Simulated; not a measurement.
## LaZnAu in the AlB2 type: electron–phonon coupling and resistivity

How good a conductor is LaZnAu in the AlB2 type when only phonons scatter, and how much computing does the answer need?

Main program and level: unnamed code; DFT PBE, scalar-relativistic, plane waves, PAW; PAW set soft_1.

This is a report of a sequence of runs, with most program output left out.

The structure was built from a prototype and need not be the compound's stable phase.

In doubt: the program doubts the meshes or the phonons of the coupling sums (steps 7, 8), which bears on λ, Tc and transport values.

**1. Starting point**

Symmetry: P-6m2, No. 187, hexagonal system. The conventional cell has a = 4.235 Å, b = 4.235 Å, c = 4.447 Å, α = 90.00°, β = 90.00°, γ = 120.00°. La has 6 Au at 3.30 Å and 6 Zn at 3.30 Å nearest. Nearest to Zn lie 3 Au at 2.45 Å and 6 La at 3.30 Å. Nearest to Au lie 3 Zn at 2.45 Å and 6 La at 3.30 Å. Farther neighbours are not listed.

As a file:

```cif
data_structure
_symmetry_space_group_name_H-M 'P 1'
_symmetry_Int_Tables_number 1
_cell_length_a 4.2351
_cell_length_b 4.2351
_cell_length_c 4.4469
_cell_angle_alpha 90.000
_cell_angle_beta 90.000
_cell_angle_gamma 120.000
_cell_volume 69.07
loop_
_atom_site_label
_atom_site_type_symbol
_atom_site_fract_x
_atom_site_fract_y
_atom_site_fract_z
_atom_site_occupancy
La1 La 0.00000 0.00000 0.00000 1
Zn2 Zn 0.33333 0.66667 0.50000 1
Au3 Au 0.66667 0.33333 0.50000 1
```

**2. Rough relaxation**

Large forces or a large pressure at the start call for a first relaxation with loose thresholds.

Contents of input.yaml:

```yaml
crystal:
  lattice:
    - [4.23512, 0.0, 0.0]
    - [-2.11756, 3.66773, 0.0]
    - [0.0, 0.0, 4.44688]
  atoms:
    - { symbol: La, position: [0.0, 0.0, 0.0] }
    - { symbol: Zn, position: [0.33333333, 0.66666667, 0.5] }
    - { symbol: Au, position: [0.66666667, 0.33333333, 0.5] }
kpoints:
  mp_grid: { grid: [6, 6, 4] }
hamiltonian:
  xc: pbe
  pseudopotentials: { kind: paw, paw: { folder: soft_1 } }
scf:
  occupations: { method: gaussian, width: 0.1 }
output:
  forces: true
  stress: true
  eigenvalues: true
relax:
  adjacent_minimum: "off"
  f_tol: 0.05
  max_steps: 80
  cell: { stress_tol: 0.5 }
```

Launch:

```bash
dft run input.yaml --threads 4 --pin off --max-ram 12288MiB --backend cpu --events-out ev --progress --plain --runs-dir out
```

It took 7.4 s on 4 threads of Arm Neoverse V2, shared host; peak memory 0.45 GiB; 27 s of CPU time.

Relaxation path:

| step | energy less that of the first step (eV) | largest force component (eV/Å) | pressure (GPa) | volume (Å³) |
| --- | --- | --- | --- | --- |
| 1 | 0.0000 | 0.0000 | 8.08 | 69.07 |
| 2 | -0.3492 | 0.0000 | 0.33 | 74.14 |
| 3 | -0.4542 | 0.0000 | -0.27 | 73.35 |
| 4 | -0.4984 | 0.0000 | 0.07 | 71.72 |
| 5* | -0.5001 | 0.0000 | 0.09 | 71.72 |

Relaxation steps marked * repeat the geometry before them on a plane-wave basis chosen anew for their cell, so energy and pressure can jump there.

The run keeps the 12 symmetry operations that it works with, so distortions that break them were not tested.

```
     cell as run  before  after   change
           a (Å)   4.235  4.605   +8.7 %
           b (Å)   4.235  4.605   +8.7 %
           c (Å)   4.447  3.905  -12.2 %
volume (Å³/atom)   23.02  23.91   +3.8 %
```

Final coordinates:

```
La Zn Au
1.0
     4.60503    0.00000    0.00000
    -2.30252    3.98807    0.00000
     0.00000    0.00000    3.90494
La Zn Au
1 1 1
Direct
  0.00000 0.00000 0.00000
  0.33333 0.66667 0.50000
  0.66667 0.33333 0.50000
```

Numbers from this step:

```
pressure          : 0.09266 GPa
volume per atom   : 23.91 Å³/atom
metallic on mesh  : yes
gap on the k-mesh : 0 eV
```

The largest force is now zero by symmetry and the largest stress component 0.26 GPa.

**3. Relaxation**

Lattice constant and positions set the bands and the force constants, so the cell is relaxed first.

input.yaml, the sections that differ from step 2:

```yaml
crystal:
  lattice:
    - [4.6050323439, 0.0, 0.0]
    - [-2.3025161719, 3.9880749951, 0.0]
    - [0.0, 0.0, 3.9049389759]
  atoms:
    - { symbol: La, position: [0.0, 0.0, 0.0] }
    - { symbol: Zn, position: [0.3333333333, 0.6666666667, 0.5] }
    - { symbol: Au, position: [0.6666666667, 0.3333333333, 0.5] }
kpoints:
  mp_grid: { grid: [9, 9, 8] }
relax:
  adjacent_minimum: "off"
  f_tol: 0.005
  max_steps: 80
  cell: { stress_tol: 0.05 }
# hamiltonian, scf, output: as in step 2
```

The job ended after 22 s (4 threads; peak memory 0.47 GiB).

The steps of the relaxation:

```
step  energy less that of the first step (eV)  largest force component (eV/Å)  pressure (GPa)  volume (Å³)
   1                                   0.0000                          0.0000            0.10        71.72
   2                                  -0.0058                          0.0000           -0.08        71.53
   3                                  -0.0099                          0.0000            0.57        69.97
   4                                  -0.0109                          0.0000           -0.26        71.03
   5                                  -0.0112                          0.0000            0.01        70.72
   6                                  -0.0110                          0.0000            0.00        70.72
```

The log counts 1 steps on a newly chosen plane-wave basis, not all of them marked here; energy and pressure can jump at such steps.

```csv
"conventional cell, symmetrised",before,after,change
a (Å),4.605,4.670,+1.4 %
b (Å),4.605,4.670,+1.4 %
c (Å),3.905,3.744,-4.1 %
volume (Å³/atom),23.91,23.57,-1.4 %
```

Final coordinates:

```
La Zn Au
1.0
     4.67023    0.00000    0.00000
    -2.33511    4.04453    0.00000
     0.00000    0.00000    3.74376
La Zn Au
1 1 1
Cartesian
  0.0000 0.0000 0.0000
  0.0000 2.6964 1.8719
  2.3351 1.3482 1.8719
```

This step gave:

```
pressure        : 0.004779 GPa
volume per atom : 23.57 Å³/atom
```

The largest force is now zero by symmetry and the largest stress component 0.0069 GPa.

**4. Relaxing tightly for phonons**

No force is left; the cell is relaxed once more with another smearing and tight thresholds.

input.yaml, the sections that differ from step 3:

```yaml
crystal:
  lattice:
    - [4.6702261996, 0.0, 0.0]
    - [-2.3351130998, 4.0445345303, 0.0]
    - [0.0, 0.0, 3.7437558365]
  atoms:
    - { symbol: La, position: [0.0, 0.0, 0.0] }
    - { symbol: Zn, position: [0.3333333333, 0.6666666667, 0.5] }
    - { symbol: Au, position: [0.6666666667, 0.3333333333, 0.5] }
kpoints:
  mp_grid: { grid: [6, 6, 8] }
scf:
  occupations: { method: methfessel_paxton, width: 0.2 }
relax:
  adjacent_minimum: "off"
  f_tol: 0.001
  max_steps: 60
  cell: { stress_tol: 0.01 }
# hamiltonian, output: as in step 3
```

The job ended after 12 s (4 threads; peak memory 0.43 GiB).

The steps of the relaxation:

```
step  energy less that of the first step (eV)  largest force component (eV/Å)  pressure (GPa)  volume (Å³)
   1                                   0.0000                          0.0000            0.08        70.72
   2                                  -0.0019                          0.0000           -0.03        71.03
   3                                  -0.0027                          0.0000            0.24        71.09
   4                                  -0.0027                          0.0000           -0.13        71.46
   5                                  -0.0028                          0.0000            0.00        71.30
   6                                  -0.0029                          0.0000            0.00        71.30
```

The log counts 1 steps on a newly chosen plane-wave basis, not all of them marked here; energy and pressure can jump at such steps.

| conventional cell, symmetrised | before | after | change |
| --- | --- | --- | --- |
| a (Å) | 4.670 | 4.642 | -0.6 % |
| b (Å) | 4.670 | 4.642 | -0.6 % |
| c (Å) | 3.744 | 3.822 | +2.1 % |
| volume (Å³/atom) | 23.57 | 23.77 | +0.8 % |

The relaxed structure:

```
La Zn Au
1.0
     4.64154    0.00000    0.00000
    -2.32077    4.01969    0.00000
     0.00000    0.00000    3.82150
La Zn Au
1 1 1
Direct
  0.00000 0.00000 0.00000
  0.33333 0.66667 0.50000
  0.66667 0.33333 0.50000
```

This step gave:

- pressure: -0.003132 GPa
- volume per atom: 23.77 Å³/atom

The largest force is now zero by symmetry and the largest stress component 0.0095 GPa, small enough for phonons.

**5. Phonons by linear response: q 2×2×2, k 4×4×4**

Couplings are defined for a stable lattice alone, so phonons come first.

Contents of input.yaml:

```yaml
crystal:
  lattice:
    - [4.6415380466, 0.0, 0.0]
    - [-2.3207690233, 4.019689861, 0.0]
    - [0.0, 0.0, 3.8215032797]
  atoms:
    - { symbol: La, position: [0.0, 0.0, 0.0] }
    - { symbol: Zn, position: [0.3333333333, 0.6666666667, 0.5] }
    - { symbol: Au, position: [0.6666666667, 0.3333333333, 0.5] }
kpoints:
  mp_grid: { grid: [4, 4, 4] }
hamiltonian:
  xc: pbe
  pseudopotentials: { kind: paw, paw: { folder: soft_1 } }
scf:
  occupations: { method: methfessel_paxton, width: 0.2 }
output:
  eigenvalues: true
phonons:
  method: dfpt
  qmesh: [2, 2, 2]
  temperatures: { t_max: 1000, t_step: 50 }
  qpath:
    path:
      - [[0.0, 0.0, 0.0], [0.5, 0.0, 0.0], [0.33333333, 0.33333333, 0.0], [0.0, 0.0, 0.0], [0.0, 0.0, 0.5], [0.5, 0.0, 0.5], [0.33333333, 0.33333333, 0.5], [0.0, 0.0, 0.5]]
      - [[0.5, 0.0, 0.5], [0.5, 0.0, 0.0]]
      - [[0.33333333, 0.33333333, 0.5], [0.33333333, 0.33333333, 0.0]]
    npoints: 10
```

Run time: 36 s. Hardware: 4 threads; peak memory 0.59 GiB.

This step gave:

| Property | Result |
| --- | --- |
| share of imaginary modes in the plain interpolation between solved wavevectors | 0.0071 |
| highest frequency, solved or plainly interpolated | 171.2 cm⁻¹ |

Solved on the 2×2×2 mesh alone; all other wavevectors are interpolated. The phonon branches at the labelled points (cm⁻¹):

| point | branch 1 | branch 2 | branch 3 | branch 4 | branch 5 | branch 6 | branch 7 | branch 8 | branch 9 |
| --- | --- | --- | --- | --- | --- | --- | --- | --- | --- |
| Γ | 0 | 0 | 0 | 73 | 98 | 98 | 114 | 163 | 163 |
| halfway | 34 | 37 | 60 | 75 | 85 | 86 | 112 | 159 | 166 |
| M | 56 | 59 | 65 | 69 | 76 | 89 | 107 | 152 | 169 |
| halfway | 57 | 58 | 63 | 68 | 79 | 93 | 105 | 155 | 167 |
| K | 58 | 59 | 59 | 66 | 82 | 96 | 102 | 158 | 164 |
| halfway | 37 | 42 | 68 | 75 | 82 | 82 | 111 | 159 | 166 |
| Γ | 0 | 0 | 0 | 73 | 98 | 98 | 114 | 163 | 163 |
| halfway | 26 | 29 | 29 | 72 | 88 | 88 | 102 | 158 | 158 |
| A | 56 | 57 | 57 | 57 | 65 | 65 | 87 | 154 | 154 |
| halfway | 30 | 61 | 61 | 68 | 72 | 85 | 92 | 155 | 159 |
| L | -26 | 58 | 65 | 79 | 85 | 90 | 99 | 160 | 164 |
| halfway | -19 | 48 | 66 | 82 | 86 | 90 | 102 | 155 | 169 |
| H | 16 | 34 | 67 | 84 | 89 | 91 | 104 | 153 | 171 |
| halfway | 24 | 62 | 63 | 66 | 76 | 86 | 96 | 155 | 162 |
| A | 56 | 57 | 57 | 57 | 65 | 65 | 87 | 154 | 154 |
| jump to L | -26 | 58 | 65 | 79 | 85 | 90 | 99 | 160 | 164 |
| halfway | 41 | 63 | 66 | 72 | 82 | 93 | 97 | 156 | 167 |
| M | 56 | 59 | 65 | 69 | 76 | 89 | 107 | 152 | 169 |
| jump to H | 16 | 34 | 67 | 84 | 89 | 91 | 104 | 153 | 171 |
| halfway | 45 | 59 | 63 | 74 | 85 | 95 | 97 | 156 | 167 |
| K | 58 | 59 | 59 | 66 | 82 | 96 | 102 | 158 | 164 |

Lowest modes at the softest wavevector of the mesh. The modes at q = (0.500, 0.500, 0.500) (shares of kinetic energy by element, %) (negative means imaginary):

| mode | frequency (cm⁻¹) | La % | Zn % | Au % |
| --- | --- | --- | --- | --- |
| 1 | -26.4 | 24 | 42 | 34 |
| 2 | 58.0 | 2 | 36 | 62 |
| 3 | 65.0 | 0 | 14 | 86 |
| 4 | 78.9 | 100 | 0 | 0 |
| 5 | 84.7 | 9 | 0 | 91 |
| 6 | 90.1 | 74 | 23 | 4 |

Displacements in mode 1 (-26.4 cm⁻¹), the largest set to 1, in the home cell:
```
La1  0.45 -0.26  0.00
Zn2  0.00  0.00 -1.00
Au3  0.00  0.00  0.52
```

Displacements in mode 5 (84.7 cm⁻¹), the largest set to 1, in the home cell:
```
La1  0.00  0.00 -0.43
Zn2 -0.09  0.05  0.00
Au3 -1.00  0.58  0.00
```

Among the solved wavevectors the lowest mode, translations apart, is -26.4 cm⁻¹, imaginary.

**6. Phonons by linear response: q 3×3×2, k 6×6×6**

An imaginary mode on so few k-points may come from the sampling, so the phonons are repeated with another q and k mesh.

Edit input.yaml of step 5 so:

```diff
@@ -10,3 +10,3 @@
 kpoints:
-  mp_grid: { grid: [4, 4, 4] }
+  mp_grid: { grid: [6, 6, 6] }
 hamiltonian:
@@ -20,3 +20,3 @@
   method: dfpt
-  qmesh: [2, 2, 2]
+  qmesh: [3, 3, 2]
   temperatures: { t_max: 1000, t_step: 50 }
```

The job ended after 2.3 min (4 threads; peak memory 0.84 GiB; 8.9 min of CPU time).

Numbers from this step:

```
zero point energy                                                              : 0.05086 eV/cell
share of imaginary modes in the plain interpolation between solved wavevectors : 0.0032
highest frequency, solved or plainly interpolated                              : 175.3 cm⁻¹
```

Solved on the 3×3×2 mesh alone; all other wavevectors are interpolated. Phonon branches along the path, in cm⁻¹:

```csv
point,branch 1,branch 2,branch 3,branch 4,branch 5,branch 6,branch 7,branch 8,branch 9
Γ,0,0,0,82,88,88,123,157,157
halfway,30,30,64,75,83,87,113,156,164
M,54,57,66,67,82,93,101,156,170
halfway,54,61,64,70,78,93,99,157,170
K,54,64,70,70,74,94,96,158,170
halfway,35,36,71,74,82,84,110,156,166
Γ,0,0,0,82,88,88,123,157,157
halfway,34,34,45,81,82,82,113,158,158
A,58,58,63,70,70,87,97,159,159
halfway,37,61,65,66,77,97,101,159,163
L,-21,61,65,77,80,93,98,161,166
halfway,-13,51,66,80,82,93,94,153,172
H,19,35,67,84,85,86,91,148,175
halfway,33,61,62,69,78,98,101,156,166
A,58,58,63,70,70,87,97,159,159
jump to L,-21,61,65,77,80,93,98,161,166
halfway,41,61,67,71,81,89,100,158,168
M,54,57,66,67,82,93,101,156,170
jump to H,19,35,67,84,85,86,91,148,175
halfway,44,52,68,78,82,84,95,154,172
K,54,64,70,70,74,94,96,158,170
```

Lowest modes at the softest wavevector of the mesh. The modes at q = (0.333, 0.333, 0.500) (shares of kinetic energy by element, %):

```
mode  frequency (cm⁻¹)  La %  Zn %  Au %
   1              18.7    49    51     0
   2              35.2    17     0    83
   3              66.6     0    14    86
   4              84.4     0     0   100
   5              85.3    83     0    17
   6              86.4    51    49     0
```

Displacements in mode 1 (18.7 cm⁻¹), the largest set to 1, in the home cell (x, y, z of the real part, then of the imaginary part):
```
La1  0.00 -0.48  0.00  0.48  0.00  0.00
Zn2  0.00  0.00 -1.00  0.00  0.00  0.00
Au3  0.00  0.00  0.00  0.00  0.00  0.00
```

Displacements in mode 6 (86.4 cm⁻¹), the largest set to 1, in the home cell (x, y, z of the real part, then of the imaginary part):
```
La1  0.00  0.49  0.00 -0.49  0.00  0.00
Zn2  0.00  0.00 -1.00  0.00  0.00  0.00
Au3  0.00  0.00  0.00  0.00  0.00  0.00
```

Among the solved wavevectors the lowest mode, translations apart, is 18.7 cm⁻¹, so these are real on this k mesh. This mesh lacks the wavevector at which the coarser one was unstable.

**7. Electron–phonon run: q 3×3×2, k 6×6×6, scattering 8×8×8**

Phonons, couplings and the Boltzmann equation in one run.

Edit input.yaml of step 6 so:

```diff
@@ -28 +28,5 @@
     npoints: 10
+  electrical_resistivity:
+    mesh: [8, 8, 8]
+    temperatures: [20.0, 50.0, 77.0, 100.0, 150.0, 200.0, 300.0, 400.0, 600.0, 800.0]
+  superconductivity: { mesh: [8, 8, 8] }
```

Wall time 4.2 min (4 threads); peak memory 2 GiB; 16 min of CPU time.

Numbers from this step:

```
resistivity at 300 K                 : 43.97 μΩ cm, mean of the axes
coupling constant λ                  : 0.65
density of states at the Fermi level : 1.155 states/eV a spin and cell
log mean phonon energy ħω_log        : 6.337 meV
transport coupling constant λ_tr     : 0.6401, 0.6401, 0.6959 (xx, yy, zz)
Drude plasma energy                  : 4.237, 4.237, 4.32 eV (xx, yy, zz)
resistivity times mean free path     : 15.74, 15.74, 12.25 × 10⁻¹⁶ Ω m² (xx, yy, zz)
second-moment phonon energy ħω₂      : 9.005 meV
```

The Eliashberg function α²F has structure finer than the step of the table below, so its rows give means over 0.5 meV, whole bins alone (the curve runs from 0.085 to 21.6 meV). Peaks (meV: height): α²F 4.15: 0.186, 7.36: 0.203, 7.87: 0.310, 9.56: 0.569, 10.58: 0.331, 12.61: 0.295, 19.55: 0.582; α²F tr 4.15: 0.174, 7.36: 0.215, 7.87: 0.336, 9.56: 0.589, 10.58: 0.320, 12.61: 0.372, 19.55: 0.618.

The Eliashberg function α²F by phonon energy; means over each step:

| phonon energy (meV) | α²F | α²F tr |
| --- | --- | --- |
| 0.5 | 1.8e-4 | 8.0e-5 |
| 1.0 | 0.00201 | 0.00126 |
| 1.5 | 0.0160 | 0.0108 |
| 2.0 | 0.0362 | 0.0281 |
| 2.5 | 0.0692 | 0.0608 |
| 3.0 | 0.115 | 0.109 |
| 3.5 | 0.143 | 0.139 |
| 4.0 | 0.175 | 0.166 |
| 4.5 | 0.135 | 0.128 |
| 5.0 | 0.0980 | 0.0971 |
| 5.5 | 0.0935 | 0.0969 |
| 6.0 | 0.105 | 0.111 |
| 6.5 | 0.130 | 0.138 |
| 7.0 | 0.165 | 0.170 |
| 7.5 | 0.159 | 0.169 |
| 8.0 | 0.232 | 0.251 |
| 8.5 | 0.199 | 0.209 |
| 9.0 | 0.203 | 0.234 |
| 9.5 | 0.457 | 0.480 |
| 10.0 | 0.422 | 0.433 |
| 10.5 | 0.269 | 0.266 |
| 11.0 | 0.251 | 0.254 |
| 11.5 | 0.139 | 0.139 |
| 12.0 | 0.150 | 0.160 |
| 12.5 | 0.224 | 0.276 |
| 13.0 | 0.198 | 0.241 |
| 13.5 | 0.0659 | 0.0789 |
| 14.0 | 0.0284 | 0.0330 |
| 14.5 | 0.0116 | 0.0115 |
| 15.0 | 0.00150 | 0.00101 |
| 15.5 | 0 | 0 |
| 16.0 | 0 | 0 |
| 16.5 | 0 | 0 |
| 17.0 | 0 | 0 |
| 17.5 | 0 | 0 |
| 18.0 | 0 | 0 |
| 18.5 | 0.00256 | 0.00345 |
| 19.0 | 0.0665 | 0.0831 |
| 19.5 | 0.395 | 0.423 |
| 20.0 | 0.142 | 0.135 |
| 20.5 | 0.104 | 0.107 |
| 21.0 | 0.0879 | 0.0939 |

The run reports squared frequencies that differ by up to 31 % between the solve mesh and the fine mesh. The program warns of modes at or below zero frequency in the interpolation and leaves them out of its thermodynamic sums. Some states were left unconverged by the eigensolver. By its own test the run is not converged in the mesh. λ = 0.65 and 44.0 μΩ cm at 300 K. The run's own test puts 60 % between its two finest meshes on the component of the resistivity at 300 K that moves most, so it is not converged. By the run's own test λ moves by 19 % between its two finest scattering meshes. A coarser mesh gave an imaginary mode at a wavevector that this mesh lacks.

**8. Coupling and resistivity: scattering mesh 12×12×16**

The next rung changes the scattering mesh, which samples the Fermi surface.

Edit input.yaml of step 7 so:

```diff
@@ -29,4 +29,4 @@
   electrical_resistivity:
-    mesh: [8, 8, 8]
+    mesh: [12, 12, 16]
     temperatures: [20.0, 50.0, 77.0, 100.0, 150.0, 200.0, 300.0, 400.0, 600.0, 800.0]
-  superconductivity: { mesh: [8, 8, 8] }
+  superconductivity: { mesh: [12, 12, 16] }
```

The job ended after 12 min (4 threads; peak memory 6.5 GiB; 47 min of CPU time).

Numbers from this step:

```
coupling constant λ                  : 0.7333
density of states at the Fermi level : 1.318 states/eV a spin and cell
log mean phonon energy ħω_log        : 6.136 meV
transport coupling constant λ_tr     : 0.7332, 0.7332, 0.7337 (xx, yy, zz)
Drude plasma energy                  : 4.739, 4.739, 3.891 eV (xx, yy, zz)
resistivity times mean free path     : 12.12, 12.12, 14.95 × 10⁻¹⁶ Ω m² (xx, yy, zz)
second-moment phonon energy ħω₂      : 8.852 meV
```

The run reports squared frequencies that differ by up to 33 % between the solve mesh and the fine mesh. The program warns of modes at or below zero frequency in the interpolation and leaves them out of its thermodynamic sums. Some states were left unconverged by the eigensolver. By its own test the run is not converged in the mesh. λ = 0.733 and 44.0 μΩ cm at 300 K, against 0.65 and 44.0 in the run with q 3×3×2, k 6×6×6, scattering 8×8×8 (+12.8 % and +0.0 %). By the run's own test λ moves by 12 % between its two finest scattering meshes. A coarser mesh gave an imaginary mode at a wavevector that this mesh lacks.

(Continued in part 2 of 2.)

[Logs are printed without paths, hosts, clocks, repeated set-up lines and the standing remarks that a program may print on its own settings, such as how far it seeks lower states.]

[Hosts, paths, dates, database ids (printed as entryN), source tags and the programs' standing remarks are cut or masked in the printed files.]
